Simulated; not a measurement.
Computed results, one entry a study.

```cif
data_scagses
_symmetry_space_group_name_H-M 'P3m1'
_symmetry_Int_Tables_number 156
_cell_length_a 3.7202
_cell_length_b 3.7202
_cell_length_c 6.2952
_cell_angle_alpha 90.000
_cell_angle_beta 90.000
_cell_angle_gamma 120.000
_cell_volume 75.45
loop_
_atom_site_label
_atom_site_type_symbol
_atom_site_symmetry_multiplicity
_atom_site_Wyckoff_symbol
_atom_site_fract_x
_atom_site_fract_y
_atom_site_fract_z
_atom_site_occupancy
Sc1 Sc 1 a 0.00000 0.00000 0.98808 1
Ag1 Ag 1 a 0.00000 0.00000 0.50901 1
Se1 Se 1 b 0.33333 0.66667 0.23781 1
S1 S 1 c 0.66667 0.33333 0.76511 1
_calc_subject 'Lattice dynamics of ScAgSeS (built on the sites of a database entry of ScAgSe2)'
_calc_method 'DFT LDA, scalar-relativistic, plane waves, PAW'
_calc_program 'unnamed code'
_calc_settings_of_one_run 'cutoff 420 eV, 9×9×6 k-mesh, 3×3×1 q-mesh, fixed occupations'
_calc_cost '5 runs, 5.9 min in all on 8 threads of Arm Neoverse V2, shared host (the runs of this entry)'
_calc_notes 'The structure was built from a prototype and need not be the compound’s stable phase. The program’s warnings: phonon interpolation lacks quadrupole term and vibrations at or below zero. The q mesh is too sparse to interpolate, so only the solved wavevectors are given. The program warns that the interpolation holds no quadrupole term, so branches close to Γ can be off in this crystal. The starting cell was built on a prototype and not taken from a measurement, so the phase need not exist. With the macroscopic field of the longitudinal modes the top of the zone-centre spectrum lies at 336 cm⁻¹, against 300 cm⁻¹ without it. With the field response the log warns that the k mesh is coarse for the force constants too, so the frequencies may not be converged. These are harmonic frequencies at zero temperature: anharmonic shifts, linewidths and thermal expansion are left out.'
_calc_space_group_after_relaxation_within_0p01_a 'P3m1'
_calc_volume_per_atom '18.9 Å³'
_calc_gap_on_the_k_mesh '0.381 eV'
_calc_highest_optical_mode_at_the_zone_centre_no_lo_to_term '300 cm⁻¹'
_calc_top_of_the_zone_centre_spectrum_with_the_field '336 cm⁻¹'
_calc_lowest_optical_zone_centre_mode '61.9 cm⁻¹'
_calc_mean_high_frequency_dielectric_constant '14.5'
_calc_mean_static_dielectric_constant '28.0'
_calc_largest_born_charge_third_of_the_trace '4.33 e'
_calc_lowest_mode_on_the_q_mesh_acoustic_modes_at_gamma_apart '39.8 cm⁻¹'
_calc_imaginary_modes_on_the_3x3x1_q_mesh 'none'
```

[Logs are printed without paths, hosts, clocks, repeated set-up lines and the standing remarks that a program may print on its own settings, such as how far it seeks lower states.]

[Hosts, paths, dates, database ids (printed as entryN), source tags and the programs' standing remarks are cut or masked in the printed files.]
